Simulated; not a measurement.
# Simulated STM of Hf(0001)-(√3×√3)R30°-Cl, fcc site

What would an STM show on Hf(0001)-(√3×√3)R30°-Cl, fcc site at several biases?

Method: plane-wave DFT, LDA, built-in PAW, in the first sound run; inputs show where later runs differ.

**1. Set-up**

The cell holds 13 atoms: 12 Hf and 1 Cl. Its edges and angles: a = 5.543 Å, b = 5.543 Å, c = 26.731 Å, α = 90.0°, β = 90.0°, γ = 60.0°. Vacuum lies along c.

**2. Relaxing the slab**

The structure is relaxed first, because levels and dipoles at a surface follow the positions of the outer atoms.

Input file input.yaml:

```yaml
crystal:
  lattice:
    - [5.5425625842, 0.0, 0.0]
    - [2.7712812921, 4.8, 0.0]
    - [0.0, 0.0, 26.7305330047]
  atoms:
    - { symbol: Hf, position: [0.0, 0.33333333, 0.3179884216] }
    - { symbol: Hf, position: [0.33333333, 0.66666667, 0.3179884216] }
    - { symbol: Hf, position: [0.66666667, 0.0, 0.3179884216] }
    - { symbol: Hf, position: [0.0, 0.0, 0.4126816326] }
    - { symbol: Hf, position: [0.33333333, 0.33333333, 0.4126816326] }
    - { symbol: Hf, position: [0.66666667, 0.66666667, 0.4126816326] }
    - { symbol: Hf, position: [0.0, 0.33333333, 0.5073748435] }
    - { symbol: Hf, position: [0.33333333, 0.66666667, 0.5073748435] }
    - { symbol: Hf, position: [0.66666667, 0.0, 0.5073748435] }
    - { symbol: Hf, position: [0.0, 0.0, 0.6020680544] }
    - { symbol: Hf, position: [0.33333333, 0.33333333, 0.6020680544] }
    - { symbol: Hf, position: [0.66666667, 0.66666667, 0.6020680544] }
    - { symbol: Cl, position: [0.3333333333, 1.0, 0.6820115784] }
kpoints:
  mp_grid: { grid: [6, 6, 1] }
hamiltonian:
  xc: lda
scf:
  occupations: { method: fermi_dirac, width: 0.1 }
  convergence: { dr2_threshold: 1.0e-08 }
efield:
  axis: 3
  dipole_correction: true
  ramp_position: 0.97
  ramp_width: 0.06
relax:
  f_tol: 0.015
  max_steps: 90
  constraints: [{ sites: [0, 1, 2, 3, 4, 5] }]
output:
  write_potential: true
  write_density: true
  volumetric_format: npy
```

Command:

```bash
$ dft run input.yaml --threads 4 --pin off --max-ram 6144MiB --backend cpu --events-out ev --progress --plain --runs-dir out
```

Numbers of over 12 decimals in the logs are rounded to 6 here.

The log of the run:

```text
Engine: dft, aarch64-unknown-linux-gnu
Pseudopotentials: kind: paw
Pseudopotential: Hf, paw, valence charge 26, recommended cutoff 420 eV (normal), Hf.paw
Pseudopotential: Cl, paw, valence charge 7, recommended cutoff 420 eV (normal), Cl.paw
Functional definition: SPW92
  exchange = slater_x
  correlation = pw_c
Crystal: 13 atoms, lattice volume = 711.147 Å³
Basis set: ecut = 420 eV, 13961 PW (Γ)
Bands: 192, of which v1, the nominal top of the filled ones, is band 160 counted from 1 (159 counted from 0)
Symmetry: 6 space group operations
Space group: P31m (ITA 157), of the structure as read, at distance tolerance 8.9e-5 Å
k-points: 7 of 36 (time reversal used)
Non-local potential: Hf, projectors of the file, l = 0: 3, l = 1: 2, l = 2: 2, l = 3: 3
Non-local potential: Cl, projectors of the file, l = 0: 2, l = 1: 2, l = 2: 2
PAW form: soft (Blöchl's): semilocal exchange-correlation on the pseudo side does not see the compensation charge
PAW frozen core: Hf, regenerated for the run's functional, and the local potential with it (the file was generated under x = pbe(κ = 0.804, μ = 0.219515), c = pbe(β = 0.066725))
PAW frozen core: Cl, regenerated for the run's functional, and the local potential with it (the file was generated under x = pbe(κ = 0.804, μ = 0.219515), c = pbe(β = 0.066725))
PAW one-centre angular grid: Hf, 590 points (default); XC on 64 Gauss nodes
PAW one-centre angular grid: Cl, 110 points (default); XC on 64 Gauss nodes
Initial density: superposition of atomic densities (neutral atoms: chi_scale 0, normalization atom), corrected by the library's trained network
Initial wavefunctions: pseudopotential atomic-orbital guess
Functional: x = slater, c = lda
SCF iter   1: F=—  HF=-186762.548736 eV  |F-HF|=—  |Δ(HF+E_count)|=         —  Δρ=8.13e-3  dr2=9.41e0  ethr=1.77e-3  p=0.000 e·Å  D=1.22e-4 V/Å  ΔV_dip=-0.00 eV  dr2_dipole=1.78e-1  V_vac-E_F(+/−)=4.82/4.83 eV  ⟨swp⟩=6.0  Hψ=4951  notcnv=0  defer=11
efield: sawtooth ramp at fractional position 0.9700 (set: `efield.ramp_position`, or a place that a band, a saddle search or an elastic batch's reference lends), width 0.0600; the density the first Hamiltonian is built on has a dipole p = 0.000 e·Å; the dipole correction subtracts the counter field D = 1.22e-4 V/Å, which shifts the + side's vacuum level by -0.00 eV against the − side's; the planar-averaged density in the ramp window peaks in size at 5.1e-5 e/Å³
preconditioner: auto → LDOS  [metal: Δε(μ)=0.025 eV  Ē_g=16.859 eV  σ=0.100 eV  W_gap=0.06  n_scr=164 (ndim 8)  ℏωp=23.9 eV  f_vac=0.550  D(μ)=17.91/eV (n_scr^D=108)  β→1.0]
SCF iter   2: F=—  HF=-186762.298242 eV  |F-HF|=—  |Δ(HF+E_count)|=   2.50e-1  Δρ=2.84e-3  dr2=3.30e-1  ethr=1.77e-3  p=-0.022 e·Å  D=-5.59e-3 V/Å  ΔV_dip=0.15 eV  dr2_dipole=1.86e-2  V_vac-E_F(+/−)=4.66/4.51 eV  ⟨swp⟩=2.7  Hψ=1694  notcnv=0  defer=17
SCF iter   3: F=—  HF=-186762.281833 eV  |F-HF|=—  |Δ(HF+E_count)|=   1.64e-2  Δρ=1.42e-3  dr2=5.61e-2  ethr=1.04e-4  p=-0.010 e·Å  D=-2.64e-3 V/Å  ΔV_dip=0.07 eV  dr2_dipole=4.17e-3  V_vac-E_F(+/−)=4.66/4.59 eV  ⟨swp⟩=2.0  Hψ=2614  notcnv=0  defer=17
SCF iter   4: F=—  HF=-186762.272888 eV  |F-HF|=—  |Δ(HF+E_count)|=   8.95e-3  Δρ=3.61e-4  dr2=2.93e-3  ethr=1.76e-5  p=-0.013 e·Å  D=-3.21e-3 V/Å  ΔV_dip=0.09 eV  dr2_dipole=5.85e-4  V_vac-E_F(+/−)=4.65/4.56 eV  ⟨swp⟩=2.0  Hψ=2403  notcnv=0  defer=17
SCF iter   5: F=—  HF=-186762.272666 eV  |F-HF|=—  |Δ(HF+E_count)|=   2.22e-4  Δρ=1.48e-4  dr2=3.63e-4  ethr=9.20e-7  p=-0.013 e·Å  D=-3.28e-3 V/Å  ΔV_dip=0.09 eV  dr2_dipole=2.89e-5  V_vac-E_F(+/−)=4.64/4.55 eV  ⟨swp⟩=2.0  Hψ=2123  notcnv=0  defer=17
SCF iter   6: F=—  HF=-186762.272653 eV  |F-HF|=—  |Δ(HF+E_count)|=   1.32e-5  Δρ=6.41e-5  dr2=1.06e-4  ethr=1.14e-7  p=-0.013 e·Å  D=-3.22e-3 V/Å  ΔV_dip=0.09 eV  dr2_dipole=2.52e-5  V_vac-E_F(+/−)=4.63/4.55 eV  ⟨swp⟩=2.0  Hψ=2400  notcnv=0  defer=17
SCF iter   7: F=—  HF=-186762.272660 eV  |F-HF|=—  |Δ(HF+E_count)|=   7.61e-6  Δρ=2.08e-5  dr2=1.29e-5  ethr=3.32e-8  p=-0.013 e·Å  D=-3.21e-3 V/Å  ΔV_dip=0.09 eV  dr2_dipole=2.86e-6  V_vac-E_F(+/−)=4.63/4.54 eV  ⟨swp⟩=2.1  Hψ=1658  notcnv=0  defer=17
SCF iter   8: F=—  HF=-186762.272874 eV  |F-HF|=—  |Δ(HF+E_count)|=   2.14e-4  Δρ=7.28e-6  dr2=9.33e-7  ethr=4.04e-9  p=-0.013 e·Å  D=-3.20e-3 V/Å  ΔV_dip=0.09 eV  dr2_dipole=1.02e-10  V_vac-E_F(+/−)=4.63/4.54 eV  ⟨swp⟩=2.1  Hψ=2085  notcnv=0  defer=17
SCF iter   9: F=—  HF=-186762.272874 eV  |F-HF|=—  |Δ(HF+E_count)|=   2.09e-7  Δρ=3.18e-6  dr2=8.90e-8  ethr=2.92e-10  p=-0.013 e·Å  D=-3.20e-3 V/Å  ΔV_dip=0.09 eV  dr2_dipole=9.15e-10  V_vac-E_F(+/−)=4.63/4.54 eV  ⟨swp⟩=2.3  Hψ=2217  notcnv=0  defer=17
SCF iter  10: F=—  HF=-186762.272874 eV  |F-HF|=—  |Δ(HF+E_count)|=   7.57e-8  Δρ=1.85e-6  dr2=3.86e-8  ethr=3.13e-12  p=-0.013 e·Å  D=-3.20e-3 V/Å  ΔV_dip=0.09 eV  dr2_dipole=8.71e-10  V_vac-E_F(+/−)=4.63/4.54 eV  ⟨swp⟩=12.0  Hψ=12645  notcnv=0
SCF iter  11: F=-186762.272874 eV  HF=-186762.272874 eV  |F-HF|=4.71e-9  |Δ(HF+E_count)|=   1.74e-8  Δρ=6.06e-7  dr2=5.29e-9  ethr=3.13e-12  p=-0.013 e·Å  D=-3.20e-3 V/Å  ΔV_dip=0.09 eV  dr2_dipole=2.80e-10  V_vac-E_F(+/−)=4.63/4.54 eV  ⟨swp⟩=8.6  Hψ=11227  notcnv=0
SCF 1 converged in 11 iterations: F = -186762.272874 eV  dr2 = 5.29e-9
  greatest PAW one-centre occupation: 0.998 electrons in one spin orbital (limit 2), on the Hf atom at site 2 (counted from 0), in its partial waves of l = 3
relax step   1: F+E_penalty+E_count = -186762.27287430 eV  Δ(F+E_penalty+E_count) = +0.000e0 eV  max|allowed force component| = 1.776e0 eV/Å  Δτ_max = 0.0000 Å  (11 SCF iters, accepted)
Initial density: handed on by an earlier stage of this run
Initial wavefunctions: those handed on with the density
iter 1 solved again at ethr=6.43e-4 eV; its pass at ethr=3.10e-3 eV (dr2=2.05e0 eV) is discarded
SCF iter   1: F=—  HF=-186762.864894 eV  |F-HF|=—  |Δ(HF+E_count)|=         —  Δρ=4.86e-3  dr2=2.43e0  ethr=6.43e-4  p=-0.013 e·Å  D=-3.20e-3 V/Å  ΔV_dip=0.09 eV  dr2_dipole=4.80e-1  V_vac-E_F(+/−)=4.64/4.55 eV  ⟨swp⟩=1.0  Hψ=3904  notcnv=0  defer=15
efield: sawtooth ramp at fractional position 0.9700 (set: `efield.ramp_position`, or a place that a band, a saddle search or an elastic batch's reference lends), width 0.0600; the density the first Hamiltonian is built on has a dipole p = -0.013 e·Å; the dipole correction subtracts the counter field D = -3.20e-3 V/Å, which shifts the + side's vacuum level by +0.09 eV against the − side's; the planar-averaged density in the ramp window peaks in size at 4.8e-7 e/Å³
[...]
SCF iter   1: F=—  HF=-186763.115019 eV  |F-HF|=—  |Δ(HF+E_count)|=         —  Δρ=1.00e-3  dr2=1.18e-1  ethr=3.25e-4  p=0.064 e·Å  D=1.63e-2 V/Å  ΔV_dip=-0.44 eV  dr2_dipole=2.78e-2  V_vac-E_F(+/−)=4.13/4.57 eV  ⟨swp⟩=2.3  Hψ=1945  notcnv=0  defer=25
efield: sawtooth ramp at fractional position 0.9700 (set: `efield.ramp_position`, or a place that a band, a saddle search or an elastic batch's reference lends), width 0.0600; the density the first Hamiltonian is built on has a dipole p = 0.064 e·Å; the dipole correction subtracts the counter field D = 1.63e-2 V/Å, which shifts the + side's vacuum level by -0.44 eV against the − side's; the planar-averaged density in the ramp window peaks in size at 3.8e-7 e/Å³
preconditioner: auto → LDOS  [metal: Δε(μ)=0.028 eV  Ē_g=16.810 eV  σ=0.100 eV  W_gap=0.07  n_scr=164 (ndim 8)  ℏωp=23.9 eV  f_vac=0.568  D(μ)=16.67/eV (n_scr^D=94)  β→1.0]
SCF iter   2: F=—  HF=-186763.111475 eV  |F-HF|=—  |Δ(HF+E_count)|=   3.54e-3  Δρ=3.95e-4  dr2=4.66e-3  ethr=3.70e-5  p=0.058 e·Å  D=1.48e-2 V/Å  ΔV_dip=-0.40 eV  dr2_dipole=1.20e-4  V_vac-E_F(+/−)=4.17/4.57 eV  ⟨swp⟩=1.9  Hψ=1560  notcnv=0  defer=25
SCF iter   3: F=—  HF=-186763.111292 eV  |F-HF|=—  |Δ(HF+E_count)|=   1.82e-4  Δρ=2.54e-4  dr2=1.20e-3  ethr=1.46e-6  p=0.061 e·Å  D=1.56e-2 V/Å  ΔV_dip=-0.42 eV  dr2_dipole=2.54e-5  V_vac-E_F(+/−)=4.15/4.57 eV  ⟨swp⟩=2.7  Hψ=2320  notcnv=0  defer=25
SCF iter   4: F=—  HF=-186763.111011 eV  |F-HF|=—  |Δ(HF+E_count)|=   2.81e-4  Δρ=4.56e-5  dr2=1.04e-4  ethr=3.75e-7  p=0.060 e·Å  D=1.53e-2 V/Å  ΔV_dip=-0.41 eV  dr2_dipole=2.65e-5  V_vac-E_F(+/−)=4.16/4.57 eV  ⟨swp⟩=2.0  Hψ=2304  notcnv=0  defer=25
SCF iter   5: F=—  HF=-186763.110984 eV  |F-HF|=—  |Δ(HF+E_count)|=   2.66e-5  Δρ=1.37e-5  dr2=2.09e-6  ethr=3.26e-8  p=0.060 e·Å  D=1.53e-2 V/Å  ΔV_dip=-0.41 eV  dr2_dipole=4.73e-9  V_vac-E_F(+/−)=4.16/4.57 eV  ⟨swp⟩=2.0  Hψ=1985  notcnv=0  defer=25
SCF iter   6: F=—  HF=-186763.111191 eV  |F-HF|=—  |Δ(HF+E_count)|=   2.06e-4  Δρ=5.52e-6  dr2=4.90e-7  ethr=6.54e-10  p=0.060 e·Å  D=1.54e-2 V/Å  ΔV_dip=-0.41 eV  dr2_dipole=5.92e-9  V_vac-E_F(+/−)=4.15/4.57 eV  ⟨swp⟩=2.0  Hψ=2359  notcnv=0  defer=25
SCF iter   7: F=—  HF=-186763.111191 eV  |F-HF|=—  |Δ(HF+E_count)|=   1.02e-7  Δρ=2.15e-6  dr2=8.02e-8  ethr=1.54e-10  p=0.060 e·Å  D=1.54e-2 V/Å  ΔV_dip=-0.41 eV  dr2_dipole=1.43e-8  V_vac-E_F(+/−)=4.15/4.57 eV  ⟨swp⟩=2.0  Hψ=2339  notcnv=0  defer=25
SCF iter   8: F=—  HF=-186763.111191 eV  |F-HF|=—  |Δ(HF+E_count)|=   9.81e-9  Δρ=7.90e-7  dr2=1.02e-8  ethr=2.52e-11  p=0.060 e·Å  D=1.54e-2 V/Å  ΔV_dip=-0.41 eV  dr2_dipole=5.69e-11  V_vac-E_F(+/−)=4.15/4.57 eV  ⟨swp⟩=2.1  Hψ=2225  notcnv=0  defer=25
SCF iter   9: F=-186763.111191 eV  HF=-186763.111191 eV  |F-HF|=3.58e-9  |Δ(HF+E_count)|=  8.44e-10  Δρ=3.59e-7  dr2=3.91e-9  ethr=3.13e-12  p=0.060 e·Å  D=1.54e-2 V/Å  ΔV_dip=-0.41 eV  dr2_dipole=6.76e-10  V_vac-E_F(+/−)=4.15/4.57 eV  ⟨swp⟩=10.9  Hψ=11199  notcnv=0
SCF 6 converged in 9 iterations: F = -186763.111191 eV  dr2 = 3.91e-9
  greatest PAW one-centre occupation: 0.998 electrons in one spin orbital (limit 2), on the Hf atom at site 1 (counted from 0), in its partial waves of l = 3
relax step   6: F+E_penalty+E_count = -186763.11119076 eV  Δ(F+E_penalty+E_count) = -7.129e-3 eV  max|allowed force component| = 9.038e-3 eV/Å  Δτ_max = 0.0221 Å  (9 SCF iters, accepted)
NSCF: frozen V_eff on 7 k-points
the band table was solved once a step of the walk had ended and its energy, with any forces and stress, was formed, with the checks that follow a solve (5154 applications of the Hamiltonian). They found nothing against the state; the energy, forces and stress were not computed again (output.eigenvalues in the input reference)
WARN: The output density's exchange-correlation potential varies sharply where the density is thin. Do not read a vacuum level from v_tot or v_xc, or from such a field of the output density. On a cell that repeats whose density bears no net charge and no dipole along the vacuum's axis use v_es (v_loc + v_h of the components); under efield.dipole_correction with no amplitude use v_es + v_field, which holds any externa [...]
SCF converged after 9 iterations
Free energy (F): -186763.111191 eV
Harris-Foulkes:  -186763.111191 eV  (|F-HF|=3.58e-9)
Internal energy: -186762.574628 eV  (E = F + TS)
E sigma→0 (E₀):  -186762.842909 eV
Entropy (-TS):   -0.536563 eV (-41.274 meV/atom)
Fermi energy:    5.052026 eV
Dipole field:    D = 0.015364 V/Å  (p = 0.060383 e·Å, saw-weighted, corrected)
Work function:   Φ+ = 4.1544 eV   Φ− = 4.5651 eV
Levels:          The Fermi level and band energies are counted from a zero that moves with the ramp; work functions are not
--- Per-component energies (eV) ---
  E_band       = -4226.223833
  E_kinetic    = 5260.226782
  E_local      = -676163.352866  (includes V_loc(G=0)·N_el)
  E_nonlocal   = -14764.098873
  E_hartree    = 333891.610410
  E_xc         = -3672.391023
  E_vxc        = -3314.182429  (∫ρ·V_xc dr)
  E_paw        = -80855.581300  (= ΣΔE_a)
  E_vpaw       = 16966.976125  (= ΣTr[D̂ρ^β])
  E_aug_tail   = 0.000082  (compensation charges beyond the density's cutoff)
  E_efield     = 0.000464  (sawtooth field / dipole correction)
  E_vefield    = 5.009690  (∫n·V_field dr)
  E_ewald      = 249511.334293
  E_core_change = 29.677403  (= ΣΔE_core)
  E_smearing   = -0.536563  (= −TS)
  E_closure    = -0.000000  (closes the sum)
  Σ components = -186763.111191   (vs F -186763.111191, Δ=0.00e0)
--- Forces (eV/Å), atoms counted from 1 ---
  atom   1  Hf    -0.02023273     0.03504411     1.07521636
  atom   2  Hf    -0.02023273    -0.03504411     1.07521636
  atom   3  Hf     0.04046546     0.00000000     1.07521636
  atom   4  Hf    -0.08972861     0.00000000    -1.07734038
  atom   5  Hf     0.04486431     0.07770726    -1.07734038
  atom   6  Hf     0.04486431    -0.07770726    -1.07734038
  atom   7  Hf     0.00451902    -0.00782717    -0.00214094
  atom   8  Hf     0.00451902     0.00782717    -0.00214094
  atom   9  Hf    -0.00903803     0.00000000    -0.00214094
  atom  10  Hf     0.00397046     0.00000000     0.00532787
  atom  11  Hf    -0.00198523    -0.00343852     0.00532787
  atom  12  Hf    -0.00198523     0.00343852     0.00532787
  atom  13  Cl     0.00000000     0.00000000    -0.00233327
  max |Σ_I F_I| component: 8.55e-4 eV/Å
--- Band table (eV; the first three rows and the last of 7) ---
  k-point 0: bands = [... 156 lower, 5.0380, 5.1399, 5.1455, 5.1455, 5.2166, 5.2327, 5.2622, 5.4752, ... 28 higher]
  k-point 1: bands = [... 156 lower, 4.8469, 4.9776, 5.0135, 5.0697, 5.2916, 5.4299, 5.4791, 5.5023, ... 28 higher]
  k-point 2: bands = [... 156 lower, 4.5688, 4.7221, 4.7907, 5.1257, 5.1864, 5.3001, 5.3496, 5.4453, ... 28 higher]
  k-point 6: bands = [... 156 lower, 4.4350, 4.9905, 4.9905, 5.0696, 5.1382, 5.1382, 5.6308, 5.6532, ... 28 higher]
--- Relaxed structure (6 steps of the walk, 6 accepted, 0 SCFs on fresh bases) ---
  F+E_penalty+E_count = -186763.11119076 eV   max|allowed force component| = 9.038e-3 eV/Å
  atoms:
    - { symbol: Hf, position: [-2.7755575615628914e-17, 0.333333, 0.317988] }
    - { symbol: Hf, position: [0.333333, 0.666667, 0.317988] }
    - { symbol: Hf, position: [0.666667, 0.0, 0.317988] }
    - { symbol: Hf, position: [1.6666666309170168e-9, 0.0, 0.4126816326] }
    - { symbol: Hf, position: [0.333333, 0.333333, 0.4126816326] }
    - { symbol: Hf, position: [0.666667, 0.666667, 0.4126816326] }
    - { symbol: Hf, position: [0.00468876, 0.328645, 0.506367] }
    - { symbol: Hf, position: [0.333333, 0.671355, 0.506367] }
    - { symbol: Hf, position: [0.661978, 0.0, 0.506367] }
    - { symbol: Hf, position: [-0.012924, 0.0, 0.592584] }
    - { symbol: Hf, position: [0.333333, 0.346257, 0.592584] }
    - { symbol: Hf, position: [0.679590, 0.653743, 0.592584] }
    - { symbol: Cl, position: [0.333333, 1.0, 0.656255] }
```

The job ended after 3.1 min (4 threads of Arm Neoverse V2, shared host; peak memory 2.9 GiB; 12 min of CPU time).

This run has no spin polarisation although its electron count is odd.

The steps of the relaxation:

```
step  energy less that of the first step (eV)  largest force component (eV/Å)
   1                                   0.0000                          1.7762
   2                                  -0.4716                          1.3601
   3                                  -0.6975                          0.6706
   4                                  -0.8177                          0.1644
   5                                  -0.8312                          0.2425
   6                                  -0.8383                          0.0090
```

Forces are held to the 6 operations that the run works with; a distortion that breaks them can't arise in this run.

The atoms that moved most (Å):

```
atom      dx      dy      dz  length
Cl13   0.000   0.000  -0.688   0.688
Hf11   0.036   0.062  -0.254   0.263
Hf12   0.036  -0.062  -0.254   0.263
Hf10  -0.072   0.000  -0.254   0.263
 Hf9  -0.026   0.000  -0.027   0.037
 Hf8   0.013   0.023  -0.027   0.037
 Hf7   0.013  -0.023  -0.027   0.037
```

Numbers from this step:

| Property | Result |
| --- | --- |
| energy at zero smearing | -186762.8429 eV |
| work function, upper face | 4.154 eV |
| work function, lower face | 4.565 eV |
| dipole along the normal | 0.06038 e·Å |
| step between the vacuum levels | -0.4107 eV |

The relaxation took 6 steps and lowered the energy by 0.84 eV; the largest force on the free atoms ends at 0.0090 eV/Å.

The work function of the upper face is 4.15 eV.

(Part 1 of 4 ends here.)

[Logs are printed without paths, hosts, clocks, repeated set-up lines and the standing remarks that a program may print on its own settings, such as how far it seeks lower states.]

[Hosts, paths, dates, database ids (printed as entryN), source tags and the programs' standing remarks are cut or masked in the printed files.]
